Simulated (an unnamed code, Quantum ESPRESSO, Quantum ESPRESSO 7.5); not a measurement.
**Band edges of 1T-SrBrI, 1 layer under strain**

Aim: band edges, gap and stiffness of 1T-SrBrI, 1 layer under biaxial strain.

Method: plane-wave DFT, PBE, GBRV ultrasoft pseudopotentials (geometry by the unnamed code with PAW datasets; geometry under PBE), in Quantum ESPRESSO 7.5.

This is a report of a sequence of runs, with most program output left out.

## 1. The starting structure

The cell holds 3 atoms: 1 I, 1 Sr and 1 Br. Cell: a = 4.390 Å, b = 4.390 Å, c = 18.790 Å, α = 90.0°, β = 90.0°, γ = 120.0°. It derives from SrBrI. Vacuum lies along c.

This sheet is a model structure: its symmetry is held, and its stability is not tested here.

## 2. Geometry from the unnamed code

The geometry comes first, from a plane-wave PAW code, so that the later runs on this slab share one structure.

File input.yaml:

```yaml
crystal:
  lattice:
    - [4.390315, 0.0, 0.0]
    - [-2.1951575, 3.8021243206, 0.0]
    - [0.0, 0.0, 18.7904707193]
  atoms:
    - { symbol: I, position: [0.6666666667, 0.3333333333, 0.3991384842] }
    - { symbol: Sr, position: [0.0, 0.0, 0.5084496636] }
    - { symbol: Br, position: [0.3333333333, 0.6666666667, 0.6008615158] }
kpoints:
  mp_grid: { grid: [6, 6, 1] }
hamiltonian:
  xc: pbe
scf:
  occupations: { method: fermi_dirac, width: 0.05 }
  convergence: { dr2_threshold: 1.0e-08 }
efield:
  axis: 3
  dipole_correction: true
  ramp_position: 0.97
  ramp_width: 0.04
relax:
  f_tol: 0.01
  cell: { fix: [c, alpha, beta] }
output:
  write_potential: true
  write_density: true
  volumetric_format: npy
```

Command:

```
> dft run input.yaml --threads 4 --pin off --max-ram 8192MiB --backend cpu --events-out ev --progress --plain --runs-dir out
```

The job ended after 8.4 s (4 threads of Arm Neoverse V2, shared host; peak memory 0.58 GiB).

The steps of the relaxation:

```
step  energy less that of the first step (eV)  largest force component (eV/Å)  pressure (GPa)  volume (Å³)
   1                                   0.0000                          0.2208            0.36       313.66
   2                                  -0.0931                          0.0640            0.38       334.02
   3                                  -0.1268                          0.0570            0.12       353.47
   4                                  -0.1298                          0.0237            0.01       360.33
   5                                  -0.1295                          0.0449           -0.03       361.14
   6                                  -0.1298                          0.0007            0.00       360.70
  7*                                  -0.1307                          0.0007            0.00       360.70
```

Relaxation steps marked * repeat the geometry before them on a plane-wave basis chosen anew for their cell, so energy and pressure can jump there. Relaxation step 5 was tried and not accepted.

```
cell as run  before  after  change
      a (Å)   4.390  4.708  +7.2 %
      b (Å)   4.390  4.708  +7.2 %
```

The atoms that moved most (Å, along periodic axes as changes of fractional coordinates times the final cell, across vacuum about the mean position):

```csv
atom,dx,dy,dz,length
Br3,0.000,0.000,-0.224,0.224
I1,0.000,0.000,0.207,0.207
Sr2,0.000,0.000,0.017,0.017
```

The relaxed structure:

```
I Sr Br
1.0
     4.70806    0.00000    0.00000
    -2.35403    4.07730    0.00000
     0.00000    0.00000   18.79047
I Sr Br
1 1 1
Direct
  0.66667 0.33333 0.41013
  0.00000 0.00000 0.50938
  0.33333 0.66667 0.58894
```

Read from the output:

| Property | Result |
| --- | --- |
| free energy | -13846.0891 eV |
| Fermi energy | -1.281 eV |
| gap by band count | 4.467 eV |
| symmetry operations | 6 |
| dipole along the normal | 0.03445 e·Å |
| vacuum level at the upper face over a Fermi level inside the gap | 4.467 eV |
| vacuum level at the lower face over a Fermi level inside the gap | 4.791 eV |

## 3. Running the series

Under ESM bc1 levels count from the vacuum, or from the mean of the two vacuum levels where the sheet has a dipole, so band edges at unlike strains can be compared.

Level of this step: plane-wave DFT, PBE, GBRV ultrasoft pseudopotentials (Quantum ESPRESSO 7.5).

File run.py:

```python
import json
import numpy as np
from ase import Atoms
from ase.calculators.espresso import Espresso, EspressoProfile

profile = EspressoProfile(command='mpirun -n 4 pw.x -nk 4', pseudo_dir='../pseudo')
pseudopotentials = {'Br': 'br_pbe_v1.4.uspp.F.UPF', 'I': 'i_pbe_v1.uspp.F.UPF', 'Sr': 'sr_pbe_v1.uspp.F.UPF'}
system = {'ecutwfc': 40, 'ecutrho': 200, 'occupations': 'smearing', 'smearing': 'fd', 'degauss': 0.002}


def calculator(name, kpts, **extra):
    data = dict(control=dict(tprnfor=True, verbosity='high', disk_io='none'),
                system=system | extra,
                electrons=dict(conv_thr=1e-09, mixing_beta=0.4, mixing_mode='plain',
                               electron_maxstep=100))
    return Espresso(profile=profile, directory=name, pseudopotentials=pseudopotentials, kpts=kpts, input_data=data)


def centre(atoms):
    z = atoms.positions[:, 2]
    atoms.positions[:, 2] -= (z.max() + z.min()) / 2  # ESM wants the slab about z = 0
    return atoms

sheet = Atoms(
    ['I', 'Sr', 'Br'],
    scaled_positions=[
        [0.6666666667, 0.3333333333, 0.4101321370],
        [0.0000000000, 0.0000000000, 0.5093768493],
        [0.3333333333, 0.6666666667, 0.5889406772]],
    cell=[
        [4.708056239383, 0.000000000000, 0.000000000000],
        [-2.354028119692, 4.077296305752, 0.000000000000],
        [0.000000000000, 0.000000000000, 18.790470719300]],
    pbc=True)

rows = []
for strain in [-0.03, -0.015, 0.0, 0.015, 0.03]:
    atoms = sheet.copy()
    atoms.set_cell(sheet.cell.array * [[1 + strain], [1 + strain], [1]], scale_atoms=True)
    atoms = centre(atoms)
    atoms.calc = calculator(f's{strain:+.3f}', (12, 12, 1), assume_isolated='esm', esm_bc='bc1', nbnd=16)
    energy = atoms.get_potential_energy()
    levels = np.array([atoms.calc.get_eigenvalues(kpt=i) for i in range(len(atoms.calc.get_ibz_k_points()))])
    top, bottom = levels[:, 11].max(), levels[:, 12].min()
    direct = (levels[:, 12] - levels[:, 11]).min()
    rows.append([strain, energy, top, bottom, direct])
    print(f'strain {strain:+.3f}: E = {energy:.5f} eV, valence top {top:.3f}, conduction bottom {bottom:.3f}, '
          f'gap {bottom - top:.3f}, least direct gap {direct:.3f} eV')

x, energy, top, bottom, direct = np.array(rows).T
area = np.linalg.norm(np.cross(*sheet.cell[:2]))
stiffness = np.polyfit(x, energy, 2)[0] / area * 16.0218  # C11 + C12, heights clamped
print(f'valence and conduction edges move by {np.polyfit(x, top, 1)[0]:.2f} and {np.polyfit(x, bottom, 1)[0]:.2f} eV per unit biaxial strain')
print(f'C11 + C12 with clamped heights: {stiffness:.1f} N/m')
json.dump(dict(rows=rows, stiffness=stiffness), open('result.json', 'w'))
```

Command:

```
> OMP_NUM_THREADS=1 python run.py
```

Read from the output:

* biaxial stiffness: 35.41 N/m

Band edge from the vacuum level against biaxial strain:

```csv
biaxial strain (%),valence top (eV),conduction bottom (eV)
-3.00,-6.81,-2.38
-1.50,-6.85,-2.35
0.00,-6.88,-2.42
1.50,-6.91,-2.51
3.00,-6.93,-2.59
```

Gap against biaxial strain:

```csv
biaxial strain (%),on the mesh (eV),least direct (eV)
-3.00,4.43,4.57
-1.50,4.50,4.52
0.00,4.46,4.46
1.50,4.40,4.40
3.00,4.34,4.34
```

Energy over the lowest against biaxial strain:

```
biaxial strain (%)  energy over the lowest (meV)
             -3.00                          41.6
             -1.50                          10.2
              0.00                             0
              1.50                          8.83
              3.00                          34.7
```

## 4. Running the series: PBEsol, GBRV ultrasoft

Level of this step: plane-wave DFT, PBEsol, GBRV ultrasoft pseudopotentials (Quantum ESPRESSO 7.5).

run.py is the input of step 3 with these lines changed:

```diff
@@ -6,3 +6,3 @@
 profile = EspressoProfile(command='mpirun -n 4 pw.x -nk 4', pseudo_dir='../pseudo')
-pseudopotentials = {'Br': 'br_pbe_v1.4.uspp.F.UPF', 'I': 'i_pbe_v1.uspp.F.UPF', 'Sr': 'sr_pbe_v1.uspp.F.UPF'}
+pseudopotentials = {'Br': 'br_pbesol_v1.4.uspp.F.UPF', 'I': 'i_pbesol_v1.uspp.F.UPF', 'Sr': 'sr_pbesol_v1.uspp.F.UPF'}
 system = {'ecutwfc': 40, 'ecutrho': 200, 'occupations': 'smearing', 'smearing': 'fd', 'degauss': 0.002}
```

Command:

```
> OMP_NUM_THREADS=1 python run.py
```

This step gave:

```
biaxial stiffness : 32.03 N/m
```

Band edge from the vacuum level against biaxial strain:

| biaxial strain (%) | valence top (eV) | conduction bottom (eV) |
| --- | --- | --- |
| -3.00 | -6.83 | -2.49 |
| -1.50 | -6.87 | -2.46 |
| 0.00 | -6.91 | -2.51 |
| 1.50 | -6.94 | -2.60 |
| 3.00 | -6.96 | -2.68 |

Gap against biaxial strain:

| biaxial strain (%) | on the mesh (eV) | least direct (eV) |
| --- | --- | --- |
| -3.00 | 4.34 | 4.50 |
| -1.50 | 4.42 | 4.45 |
| 0.00 | 4.40 | 4.40 |
| 1.50 | 4.34 | 4.34 |
| 3.00 | 4.28 | 4.28 |

Energy over the lowest against biaxial strain:

| biaxial strain (%) | energy over the lowest (meV) |
| --- | --- |
| -3.00 | 0 |
| -1.50 | 0.199 |
| 0.00 | 19.8 |
| 1.50 | 56.5 |
| 3.00 | 109 |

## 5. The arithmetic

Under equal strain ε in the plane, E = A (C11 + C12) ε². From the points at ±1.5 %: d²E/dε² = (10.15 + 8.83 − 2 × 0.00) meV / 0.015² = 84 eV, and 84/(2 × 19.196 Å²) × 16.02 = 35 N/m.

## 6. Summary of results

| Property | Result |
| --- | --- |
| C11 + C12, heights clamped, PBE, GBRV ultrasoft | 35 N/m |
| gap on the mesh at zero strain, PBE, GBRV ultrasoft | 4.46 eV |
| valence top below the mean of the two vacuum levels at zero strain, PBE, GBRV ultrasoft | 6.88 eV |
| shift of the valence top per unit biaxial strain, PBE, GBRV ultrasoft | -2.1 eV |
| C11 + C12, heights clamped, PBEsol, GBRV ultrasoft | 32 N/m |
| gap on the mesh at zero strain, PBEsol, GBRV ultrasoft | 4.40 eV |
| valence top below the mean of the two vacuum levels at zero strain, PBEsol, GBRV ultrasoft | 6.91 eV |
| shift of the valence top per unit biaxial strain, PBEsol, GBRV ultrasoft | -2.1 eV |

In words: The sheet's biaxial stiffness comes to 35 N/m and its gap at zero strain to 4.46 eV (PBE, GBRV ultrasoft). From −3 % to +3 % the gap on the mesh goes from 4.43 to 4.34 eV, through a peak of 4.50 eV; it is direct at some strains and indirect at others. The conduction bottom bends along the series, so the script's straight-line slope describes it poorly. Heights are clamped under strain, which makes a sheet with several atomic planes too stiff. Zero strain is the PBE cell; under PBEsol the energy is lowest near -2.4 %, so its stiffness is taken away from its own minimum. In a sheet with a wide gap the lowest empty state can be a nearly free one in the vacuum, which hardly feels the strain. Semilocal gaps are too small. The sheet carries a dipole, so the two faces have unlike vacuum levels and the zero lies between them. Spin-orbit coupling is left out; depending on the atoms that carry the levels of interest, it can split and shift them by tens to hundreds of meV.

[Logs are printed without paths, hosts, clocks, repeated set-up lines and the standing remarks that a program may print on its own settings, such as how far it seeks lower states.]

[Hosts, paths, dates, database ids (printed as entryN), source tags and the programs' standing remarks are cut or masked in the printed files.]

[Maps of the electrostatic potential energy from the unnamed code leave out the sawtooth potential of an applied field or a dipole correction, so their vacuum need not be flat; planar profiles and work functions include it.]
